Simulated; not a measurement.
# Simulated STM of Al(311), part 3 of 3

Wanted: filled- and empty-state images of Al(311).

Plane-wave DFT, PBE-D3(BJ), built-in PAW (the session's first sound run).

So far, work function, upper face (eV): step 2 (relaxation) 4.23; step 3 (band densities for the images) 4.24.

## Step 4: The same run with other settings

Level of this step: plane-wave DFT, PBE-D3(BJ), built-in PAW; Tersoff-Hamann images.

A run with a changed input: it repeats the earlier run that gave the images with kpoints.mp_grid.grid from [22, 14, 1] to [6, 3, 1]; its output block differs too.

File input.yaml:

```yaml
crystal:
  lattice:
    - [2.86378246, 0.0, 0.0]
    - [-1.43189123, 4.74904596, 0.0]
    - [0.0, 0.0, 25.5478466188]
  atoms:
    - { symbol: Al, position: [0.81818182, 0.63636364, 0.3327090587] }
    - { symbol: Al, position: [0.09090909, 0.18181818, 0.3805064705] }
    - { symbol: Al, position: [0.3601243428, 0.7224470556, 0.4299445669] }
    - { symbol: Al, position: [0.6299813509, 0.2613322034, 0.4745020734] }
    - { symbol: Al, position: [0.8967356263, 0.8010348896, 0.5249038654] }
    - { symbol: Al, position: [0.1663136441, 0.3400578635, 0.5676567471] }
    - { symbol: Al, position: [0.4349345634, 0.879251571, 0.6214130345] }
    - { symbol: Al, position: [0.7045960744, 0.4191219856, 0.6617778731] }
kpoints:
  mp_grid: { grid: [6, 3, 1] }
hamiltonian:
  xc: pbe
  dispersion: d3bj
scf:
  occupations: { method: fermi_dirac, width: 0.05 }
  convergence: { dr2_threshold: 1.0e-09 }
  n_extra_bands: 18
efield:
  axis: 3
  dipole_correction: true
  ramp_position: 0.97
  ramp_width: 0.06
output:
  band_densities: [{ e_range: [-0.7, 0] }, { e_range: [0, 0.7] }]
  write_potential: true
  write_density: true
  volumetric_format: npy
```

Command:

```
$ dft run input.yaml --threads 2 --pin off --max-ram 3072MiB --backend cpu --events-out ev --progress --plain --runs-dir out
```

Numbers of over 12 decimals in the logs are rounded to 6 here.

The log of the run:

```text
[...]
Crystal: 8 atoms, lattice volume = 347.457 Å³
Basis set: ecut = 420 eV, 6815 PW (Γ)
Bands: 30, of which v1, the nominal top of the filled ones, is band 12 counted from 1 (11 counted from 0)
Symmetry: 1 space group operations
[...]
k-points: 10 of 18 (time reversal used)
[...]
SCF iter   1: F=—  HF=-4300.286818 eV  |F-HF|=—  |Δ(HF+E_count)|=         —  Δρ=1.54e-3  dr2=2.64e-2  ethr=1.77e-3  p=-0.000 e·Å  D=-1.40e-4 V/Å  ΔV_dip=0.00 eV  dr2_dipole=3.15e-3  V_vac-E_F(+/−)=4.03/4.03 eV  ⟨swp⟩=8.7  Hψ=1915  notcnv=0  defer=49
[...]
SCF iter   9: F=-4300.282900 eV  HF=-4300.282900 eV  |F-HF|=2.46e-11  |Δ(HF+E_count)|=  5.49e-10  Δρ=1.01e-7  dr2=1.53e-10  ethr=4.17e-12  p=-0.002 e·Å  D=-1.16e-3 V/Å  ΔV_dip=0.03 eV  dr2_dipole=2.39e-11  V_vac-E_F(+/−)=4.17/4.14 eV  ⟨swp⟩=15.6  Hψ=1816  notcnv=0
SCF 1 converged in 9 iterations: F = -4300.282900 eV  dr2 = 1.53e-10
[...]
SCF converged after 9 iterations
Free energy (F): -4300.282900 eV
[...]
Internal energy: -4300.245021 eV  (E = F + TS)
E sigma→0 (E₀):  -4300.263961 eV
Entropy (-TS):   -0.037879 eV (-4.735 meV/atom)
Fermi energy:    0.494830 eV
Dipole field:    D = -0.001154 V/Å  (p = -0.002216 e·Å, saw-weighted, corrected)
Work function:   Φ+ = 4.1704 eV   Φ− = 4.1409 eV
[...]
--- Band table (eV; the first three rows and the last of 10) ---
  k-point 0: bands = [... 8 lower, -2.7888, -1.2941, -1.1790, -1.0825, 0.3449, 0.8802, 1.5211, 3.1439, ... 14 higher]
  k-point 1: bands = [... 8 lower, -2.5831, -0.9748, 0.1310, 0.8946, 1.7996, 1.9452, 2.6853, 3.3772, ... 14 higher]
  k-point 2: bands = [... 8 lower, -1.7344, -1.2446, -0.7123, 0.0415, 0.4559, 1.5092, 2.1206, 2.7055, ... 14 higher]
  k-point 9: bands = [... 8 lower, -1.4082, -1.1910, -0.6699, -0.1626, 0.4145, 0.8802, 1.2107, 1.6034, ... 14 higher]
--- Band densities, each state counted as filled ---
  window                                       electrons  max residual (eV)  cut levels
  e_range: [-0.7, 0]                            3.000000             1.0e-5           0
  e_range: [0, 0.7]                             2.555556             3.8e-4           0
```

Elapsed: 5.5 s, on 2 threads of Arm Neoverse V2, shared host; peak memory 0.48 GiB.

```tsv
quantity	this run	earlier run	difference
work function, upper face (eV)	4.170	4.235	-0.065
dipole along the normal (e·Å)	-0.002216	-5.23e-4	-0.0017
decay constant at -0.7 V (Å⁻¹)	1.111	1.182	-0.070
corrugation at -0.7 V, setpoint from 2.5 Å (Å)	0.8163	0.8962	-0.080
decay constant at +0.7 V (Å⁻¹)	1.168	1.059	0.11
corrugation at +0.7 V, setpoint from 2.5 Å (Å)	0.9964	1.027	-0.030
```

What moves beyond 0.01 in its unit (for the dipole 0.5 % and 5e-5 e·Å, for corrugations under 0.1 Å a tenth of their size): dipole along the normal (-0.00169 e·Å), decay constant at +0.7 V (+0.109 Å⁻¹), corrugation at -0.7 V, setpoint from 2.5 Å (-0.08 Å), decay constant at -0.7 V (-0.0704 Å⁻¹) and work function, upper face (-0.065 eV), among others.

The change shows in the results, which are not taken further.

## Step 5: A changed input

Another changed input: it repeats the earlier run that gave the images with scf.mixing.preconditioner to ldos and scf.occupations.width from 0.05 to 0.2; its output block differs too.

input.yaml, as its differences from that of step 4:

```diff
@@ -15,3 +15,3 @@
 kpoints:
-  mp_grid: { grid: [6, 3, 1] }
+  mp_grid: { grid: [22, 14, 1] }
 hamiltonian:
@@ -20,5 +20,6 @@
 scf:
-  occupations: { method: fermi_dirac, width: 0.05 }
+  occupations: { method: fermi_dirac, width: 0.2 }
   convergence: { dr2_threshold: 1.0e-09 }
   n_extra_bands: 18
+  mixing: { preconditioner: ldos }
 efield:
```

The log of the run:

```text
[...]
Crystal: 8 atoms, lattice volume = 347.457 Å³
Basis set: ecut = 420 eV, 6815 PW (Γ)
Bands: 30, of which v1, the nominal top of the filled ones, is band 12 counted from 1 (11 counted from 0)
Symmetry: 1 space group operations
[...]
k-points: 156 of 308 (time reversal used)
[...]
SCF iter   1: F=—  HF=-4300.617919 eV  |F-HF|=—  |Δ(HF+E_count)|=         —  Δρ=8.14e-4  dr2=7.69e-3  ethr=1.77e-3  p=-0.000 e·Å  D=-1.40e-4 V/Å  ΔV_dip=0.00 eV  dr2_dipole=9.91e-4  V_vac-E_F(+/−)=4.07/4.06 eV  ⟨swp⟩=10.3  Hψ=33794  notcnv=0  defer=13
[...]
SCF iter   7: F=-4300.619897 eV  HF=-4300.619897 eV  |F-HF|=5.46e-12  |Δ(HF+E_count)|=   5.63e-9  Δρ=2.09e-7  dr2=5.76e-10  ethr=4.17e-12  p=-0.000 e·Å  D=-1.56e-4 V/Å  ΔV_dip=0.00 eV  dr2_dipole=1.93e-12  V_vac-E_F(+/−)=4.22/4.22 eV  ⟨swp⟩=13.7  Hψ=20023  notcnv=0
SCF 1 converged in 7 iterations: F = -4300.619897 eV  dr2 = 5.76e-10
[...]
SCF converged after 7 iterations
Free energy (F): -4300.619897 eV
[...]
Internal energy: -4300.159018 eV  (E = F + TS)
E sigma→0 (E₀):  -4300.389457 eV
Entropy (-TS):   -0.460879 eV (-57.610 meV/atom)
Fermi energy:    0.441179 eV
Dipole field:    D = -0.000158 V/Å  (p = -0.000303 e·Å, saw-weighted, corrected)
Work function:   Φ+ = 4.2245 eV   Φ− = 4.2204 eV
[...]
--- Band table (eV; the first three rows and the last of 156) ---
  k-point 0: bands = [... 8 lower, -2.7892, -1.3226, -1.1918, -1.1111, 0.3198, 0.8569, 1.5192, 3.1189, ... 14 higher]
  k-point 1: bands = [... 8 lower, -2.1724, -1.7932, -1.1865, -0.4602, -0.0167, 1.0402, 1.7538, 2.7087, ... 14 higher]
  k-point 2: bands = [... 8 lower, -1.9974, -1.2906, -1.0207, -0.6645, 0.6426, 1.0179, 1.8525, 2.8796, ... 14 higher]
  k-point 155: bands = [... 8 lower, -1.7342, -1.1042, -0.8980, -0.8349, 0.2171, 0.4283, 1.2883, 1.3866, ... 14 higher]
--- Band densities, each state counted as filled ---
  window                                       electrons  max residual (eV)  cut levels
  e_range: [-0.7, 0]                            2.467532             1.3e-5           0
  e_range: [0, 0.7]                             2.357143             1.2e-4           0
```

Elapsed: 85 s, on 2 threads; peak memory 1.9 GiB.

```tsv
quantity	this run	earlier run	difference
work function, upper face (eV)	4.224	4.235	-0.011
dipole along the normal (e·Å)	-3.03e-4	-5.23e-4	2.2e-4
decay constant at -0.7 V (Å⁻¹)	1.180	1.182	-0.0012
corrugation at -0.7 V, setpoint from 2.5 Å (Å)	0.9000	0.8962	0.0038
decay constant at +0.7 V (Å⁻¹)	1.059	1.059	-5.7e-5
corrugation at +0.7 V, setpoint from 2.5 Å (Å)	1.016	1.027	-0.011
```

What moves beyond 0.01 in its unit (for the dipole 0.5 % and 5e-5 e·Å, for corrugations under 0.1 Å a tenth of their size): dipole along the normal (+0.00022 e·Å), work function, upper face (-0.0109 eV) and corrugation at +0.7 V, setpoint from 2.5 Å (-0.0106 Å).

The change shows in the results, which are not taken further.

## Step 6: What came out

| Quantity | Value |
| --- | --- |
| work function | 4.24 eV |
| filled states, sample bias -0.2 V, setpoint the mean density at 2.5 Å | corrugation 0.92 Å, highest over Al |
| filled states, sample bias -0.2 V, setpoint the mean density at 4 Å | corrugation 0.50 Å, highest over Al |
| filled states, sample bias -0.7 V, setpoint the mean density at 2.5 Å | corrugation 0.90 Å, highest over Al |
| filled states, sample bias -0.7 V, setpoint the mean density at 4 Å | corrugation 0.51 Å, highest over Al |
| filled states, sample bias -1.5 V, setpoint the mean density at 2.5 Å | corrugation 0.87 Å, highest over Al |
| filled states, sample bias -1.5 V, setpoint the mean density at 4 Å | corrugation 0.44 Å, highest over Al |
| empty states, sample bias +0.2 V, setpoint the mean density at 2.5 Å | corrugation 0.94 Å, highest over Al |
| empty states, sample bias +0.2 V, setpoint the mean density at 4 Å | corrugation 0.48 Å, highest over Al |
| empty states, sample bias +0.7 V, setpoint the mean density at 2.5 Å | corrugation 1.0 Å, highest over Al |
| empty states, sample bias +0.7 V, setpoint the mean density at 4 Å | corrugation 0.47 Å, highest over Al |
| empty states, sample bias +1.5 V, setpoint the mean density at 2.5 Å | corrugation 0.96 Å, highest over Al |
| empty states, sample bias +1.5 V, setpoint the mean density at 4 Å | corrugation 0.39 Å, highest over Al |

The bright spots lie over Al in the filled states and over Al in the empty states, with corrugations from 0.39 to 1.0 Å. Between 3 and 5 Å the density falls as exp(−2κz) with κ from 0.97 to 1.20 Å⁻¹, so the current drops by a factor of 6.9 to 11 per ångström. On this stepped face the corrugation is mostly the profile of the step. The Tersoff-Hamann model takes an s-wave tip and leaves out forces between tip and sample. Images nearer than 3 Å are at the edge of what it can describe. The in-plane cell was held at the value typed in, not relaxed.

[Logs are printed without paths, hosts, clocks, repeated set-up lines and the standing remarks that a program may print on its own settings, such as how far it seeks lower states.]

[Hosts, paths, dates, database ids (printed as entryN), source tags and the programs' standing remarks are cut or masked in the printed files.]
